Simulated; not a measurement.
# Simulated STM of Ag(100)-c(2x2)-As, hollow site, part 3 of 3

Aim: Tersoff-Hamann images and vacuum spectra of Ag(100)-c(2x2)-As, hollow site.

Plane-wave DFT, PBE-D3(BJ), built-in PAW (the session's first sound run).

So far, work function, upper face (eV): step 2 (relaxation) 4.87; step 3 (images and spectra) 4.88.

## 4. A changed input

Level of this step: plane-wave DFT, PBE-D3(BJ), built-in PAW; Tersoff-Hamann images.

A run with a changed input: it repeats the earlier run that gave the images with kpoints.mp_grid.grid from [14, 14, 1] to [4, 4, 1]; its output block differs too.

input.yaml reads:

```yaml
crystal:
  lattice:
    - [4.09, 0.0, 0.0]
    - [0.0, 4.09, 0.0]
    - [0.0, 0.0, 24.8861022243]
  atoms:
    - { symbol: Ag, position: [0.0, 0.5, 0.3415560992] }
    - { symbol: Ag, position: [0.5, 0.0, 0.3415560992] }
    - { symbol: Ag, position: [0.0, 0.0, 0.4237304784] }
    - { symbol: Ag, position: [0.5, 0.5, 0.4237304784] }
    - { symbol: Ag, position: [0.0, 0.5, 0.5042422188] }
    - { symbol: Ag, position: [0.5, 0.0, 0.5059303537] }
    - { symbol: Ag, position: [0.0, 0.0, 0.5885219704] }
    - { symbol: Ag, position: [0.5, 0.5, 0.5885219704] }
    - { symbol: As, position: [0.5, 0.0, 0.6523900096] }
kpoints:
  mp_grid: { grid: [4, 4, 1] }
hamiltonian:
  xc: pbe
  dispersion: d3bj
scf:
  occupations: { method: fermi_dirac, width: 0.05 }
  convergence: { dr2_threshold: 1.0e-09 }
  n_extra_bands: 20
efield:
  axis: 3
  dipole_correction: true
  ramp_position: 0.97
  ramp_width: 0.06
output:
  band_densities: [{ e_range: [-0.5, 0] }, { e_range: [0, 0.5] }]
  write_potential: true
  write_density: true
  volumetric_format: npy
```

Launch:

```sh
> dft run input.yaml --threads 4 --pin off --max-ram 6144MiB --backend cpu --events-out ev --progress --plain --runs-dir out
```

Numbers of over 12 decimals in the logs are rounded to 6 here.

Log:

```text
[...]
Crystal: 9 atoms, lattice volume = 416.297 Å³
Basis set: ecut = 420 eV, 8123 PW (Γ)
Bands: 104, of which v1, the nominal top of the filled ones, is band 84 counted from 1 (83 counted from 0)
Symmetry: 8 space group operations
[...]
k-points: 6 of 16
[...]
SCF iter   1: F=—  HF=-65582.564347 eV  |F-HF|=—  |Δ(HF+E_count)|=         —  Δρ=1.59e-3  dr2=1.02e-1  ethr=1.77e-3  p=-0.058 e·Å  D=-2.50e-2 V/Å  ΔV_dip=0.62 eV  dr2_dipole=2.73e-2  V_vac-E_F(+/−)=4.84/4.22 eV  ⟨swp⟩=7.2  Hψ=2597  notcnv=0  defer=17
[...]
SCF iter  11: F=-65582.568056 eV  HF=-65582.568056 eV  |F-HF|=5.53e-10  |Δ(HF+E_count)|=   4.90e-9  Δρ=2.76e-7  dr2=6.95e-10  ethr=1.00e-12  p=-0.061 e·Å  D=-2.67e-2 V/Å  ΔV_dip=0.66 eV  dr2_dipole=1.30e-12  V_vac-E_F(+/−)=4.92/4.25 eV  ⟨swp⟩=13.7  Hψ=2476  notcnv=0
SCF 1 converged in 11 iterations: F = -65582.568056 eV  dr2 = 6.95e-10
[...]
SCF converged after 11 iterations
Free energy (F): -65582.568056 eV
[...]
Internal energy: -65582.524005 eV  (E = F + TS)
E sigma→0 (E₀):  -65582.546030 eV
Entropy (-TS):   -0.044051 eV (-4.895 meV/atom)
Fermi energy:    3.364375 eV
Dipole field:    D = -0.026678 V/Å  (p = -0.061375 e·Å, saw-weighted, corrected)
Work function:   Φ+ = 4.9156 eV   Φ− = 4.2517 eV
[...]
--- Band table (eV; the first three rows and the last of 6) ---
  k-point 0: bands = [... 80 lower, 0.9321, 3.0819, 3.5697, 3.5697, 4.4244, 6.1325, 6.1325, 6.9739, ... 16 higher]
  k-point 1: bands = [... 80 lower, 1.4407, 2.0181, 3.3650, 3.6964, 4.1069, 5.2514, 5.4550, 7.2034, ... 16 higher]
  k-point 2: bands = [... 80 lower, 0.8673, 1.5850, 2.4887, 3.1541, 4.5053, 4.5942, 5.3068, 7.0943, ... 16 higher]
  k-point 5: bands = [... 80 lower, 1.9332, 2.8481, 2.8481, 2.8800, 2.9284, 3.3536, 3.4975, 3.4975, ... 16 higher]
--- Band densities, each state counted as filled ---
  window                                       electrons  max residual (eV)  cut levels
  e_range: [-0.5, 0]                            1.750000             4.4e-6           0
  e_range: [0, 0.5]                             1.000000             3.4e-5           0
```

Wall time 5.8 s (4 threads of Intel Xeon Platinum 8488C (Sapphire Rapids), shared host); peak memory 1.1 GiB.

```csv
quantity,this run,earlier run,difference
"work function, upper face (eV)",4.916,4.877,0.038
"work function, lower face (eV)",4.252,4.236,0.016
dipole along the normal (e·Å),-0.06137,-0.05929,-0.0021
decay constant at -0.5 V (Å⁻¹),1.232,1.169,0.064
"corrugation at -0.5 V, setpoint from 3 Å (Å)",1.523,0.8632,0.66
decay constant at +0.5 V (Å⁻¹),1.118,1.151,-0.032
"corrugation at +0.5 V, setpoint from 3 Å (Å)",1.016,0.9740,0.042
```

What moves beyond 0.01 in its unit (for the dipole 0.5 % and 5e-5 e·Å, for corrugations under 0.1 Å a tenth of their size): corrugation at -0.5 V, setpoint from 3 Å (+0.66 Å), dipole along the normal (-0.00208 e·Å), decay constant at -0.5 V (+0.0635 Å⁻¹), corrugation at +0.5 V, setpoint from 3 Å (+0.0422 Å) and work function, upper face (+0.0382 eV), among others.

The change shows in the results, which are not taken further.

## 5. A changed input

Another changed input: it repeats the earlier run that gave the images with kpoints.mp_grid.grid from [14, 14, 1] to [11, 11, 1]; its output block differs too.

Edit input.yaml of step 4 so:

```diff
@@ -16,3 +16,3 @@
 kpoints:
-  mp_grid: { grid: [4, 4, 1] }
+  mp_grid: { grid: [11, 11, 1] }
 hamiltonian:
```

Log:

```text
[...]
Crystal: 9 atoms, lattice volume = 416.297 Å³
Basis set: ecut = 420 eV, 8123 PW (Γ)
Bands: 104, of which v1, the nominal top of the filled ones, is band 84 counted from 1 (83 counted from 0)
Symmetry: 8 space group operations
[...]
k-points: 21 of 121
[...]
SCF iter   1: F=—  HF=-65582.514431 eV  |F-HF|=—  |Δ(HF+E_count)|=         —  Δρ=1.13e-3  dr2=2.22e-2  ethr=1.77e-3  p=-0.058 e·Å  D=-2.50e-2 V/Å  ΔV_dip=0.62 eV  dr2_dipole=2.98e-3  V_vac-E_F(+/−)=4.82/4.20 eV  ⟨swp⟩=6.9  Hψ=8982  notcnv=0  defer=128
[...]
SCF iter  10: F=-65582.524261 eV  HF=-65582.524261 eV  |F-HF|=5.09e-10  |Δ(HF+E_count)|=   6.34e-9  Δρ=4.01e-7  dr2=8.25e-10  ethr=1.00e-12  p=-0.060 e·Å  D=-2.59e-2 V/Å  ΔV_dip=0.64 eV  dr2_dipole=3.84e-12  V_vac-E_F(+/−)=4.89/4.24 eV  ⟨swp⟩=15.0  Hψ=9936  notcnv=0
SCF 1 converged in 10 iterations: F = -65582.524261 eV  dr2 = 8.25e-10
[...]
SCF converged after 10 iterations
Free energy (F): -65582.524261 eV
[...]
Internal energy: -65582.488381 eV  (E = F + TS)
E sigma→0 (E₀):  -65582.506321 eV
Entropy (-TS):   -0.035880 eV (-3.987 meV/atom)
Fermi energy:    3.388030 eV
Dipole field:    D = -0.025864 V/Å  (p = -0.059504 e·Å, saw-weighted, corrected)
Work function:   Φ+ = 4.8859 eV   Φ− = 4.2423 eV
[...]
--- Band table (eV; the first three rows and the last of 21) ---
  k-point 0: bands = [... 80 lower, 0.9301, 3.0881, 3.5506, 3.5506, 4.4379, 6.1499, 6.1499, 6.9526, ... 16 higher]
  k-point 1: bands = [... 80 lower, 1.1129, 3.0622, 3.2831, 3.6525, 4.5892, 5.5385, 6.3222, 7.1293, ... 16 higher]
  k-point 2: bands = [... 80 lower, 1.4035, 2.3963, 3.3952, 3.8909, 4.3736, 5.0007, 6.2016, 6.8054, ... 16 higher]
  k-point 20: bands = [... 80 lower, 1.9317, 2.1535, 2.8924, 2.9054, 2.9970, 3.6208, 3.6911, 3.9728, ... 16 higher]
--- Band densities, each state counted as filled ---
  window                                       electrons  max residual (eV)  cut levels
  e_range: [-0.5, 0]                            1.471074             2.7e-6           0
  e_range: [0, 0.5]                             1.818182             1.1e-5           0
```

Elapsed: 22 s, on 4 threads; peak memory 1.8 GiB.

```csv
quantity,this run,earlier run,difference
"work function, upper face (eV)",4.886,4.877,0.0085
"work function, lower face (eV)",4.242,4.236,0.0062
dipole along the normal (e·Å),-0.05950,-0.05929,-2.1e-4
decay constant at -0.5 V (Å⁻¹),1.192,1.169,0.023
"corrugation at -0.5 V, setpoint from 3 Å (Å)",0.8297,0.8632,-0.034
decay constant at +0.5 V (Å⁻¹),1.140,1.151,-0.011
"corrugation at +0.5 V, setpoint from 3 Å (Å)",0.9436,0.9740,-0.030
```

What moves beyond 0.01 in its unit (for the dipole 0.5 % and 5e-5 e·Å, for corrugations under 0.1 Å a tenth of their size): corrugation at -0.5 V, setpoint from 3 Å (-0.0336 Å), corrugation at +0.5 V, setpoint from 3 Å (-0.0304 Å), decay constant at -0.5 V (+0.0232 Å⁻¹) and decay constant at +0.5 V (-0.0109 Å⁻¹).

The change shows in the results, which are not taken further.

## 6. Results

```
work function                                                       : 4.88 eV
filled states, sample bias -0.1 V, setpoint the mean density at 3 Å : corrugation 0.77 Å, highest over As
filled states, sample bias -0.1 V, setpoint the mean density at 5 Å : corrugation 0.18 Å, highest over As
filled states, sample bias -0.5 V, setpoint the mean density at 3 Å : corrugation 0.86 Å, highest over As
filled states, sample bias -0.5 V, setpoint the mean density at 5 Å : corrugation 0.21 Å, highest over As
filled states, sample bias -1 V, setpoint the mean density at 3 Å   : corrugation 0.93 Å, highest over As
filled states, sample bias -1 V, setpoint the mean density at 5 Å   : corrugation 0.27 Å, highest over As
empty states, sample bias +0.1 V, setpoint the mean density at 3 Å  : corrugation 0.96 Å, highest over As
empty states, sample bias +0.1 V, setpoint the mean density at 5 Å  : corrugation 0.23 Å, highest over As
empty states, sample bias +0.5 V, setpoint the mean density at 3 Å  : corrugation 0.97 Å, highest over As
empty states, sample bias +0.5 V, setpoint the mean density at 5 Å  : corrugation 0.27 Å, highest over As
empty states, sample bias +1 V, setpoint the mean density at 3 Å    : corrugation 1.0 Å, highest over As
empty states, sample bias +1 V, setpoint the mean density at 5 Å    : corrugation 0.30 Å, highest over As
```

What this shows: The bright spots lie over As in the filled states and over As in the empty states, with corrugations from 0.18 to 1.0 Å. Between 3 and 5 Å the density falls as exp(−2κz) with κ from 1.13 to 1.23 Å⁻¹, so the current drops by a factor of 9.6 to 12 per ångström. Windows of 0.1 eV or less hold few states of the mesh, so their images are sensitive to sampling. The Tersoff-Hamann model takes an s-wave tip and leaves out forces between tip and sample. The in-plane cell was held at the value typed in, not relaxed. Spin-orbit coupling is left out, which matters for the bands of elements this heavy.

[Logs are printed without paths, hosts, clocks, repeated set-up lines and the standing remarks that a program may print on its own settings, such as how far it seeks lower states.]

[Hosts, paths, dates, database ids (printed as entryN), source tags and the programs' standing remarks are cut or masked in the printed files.]
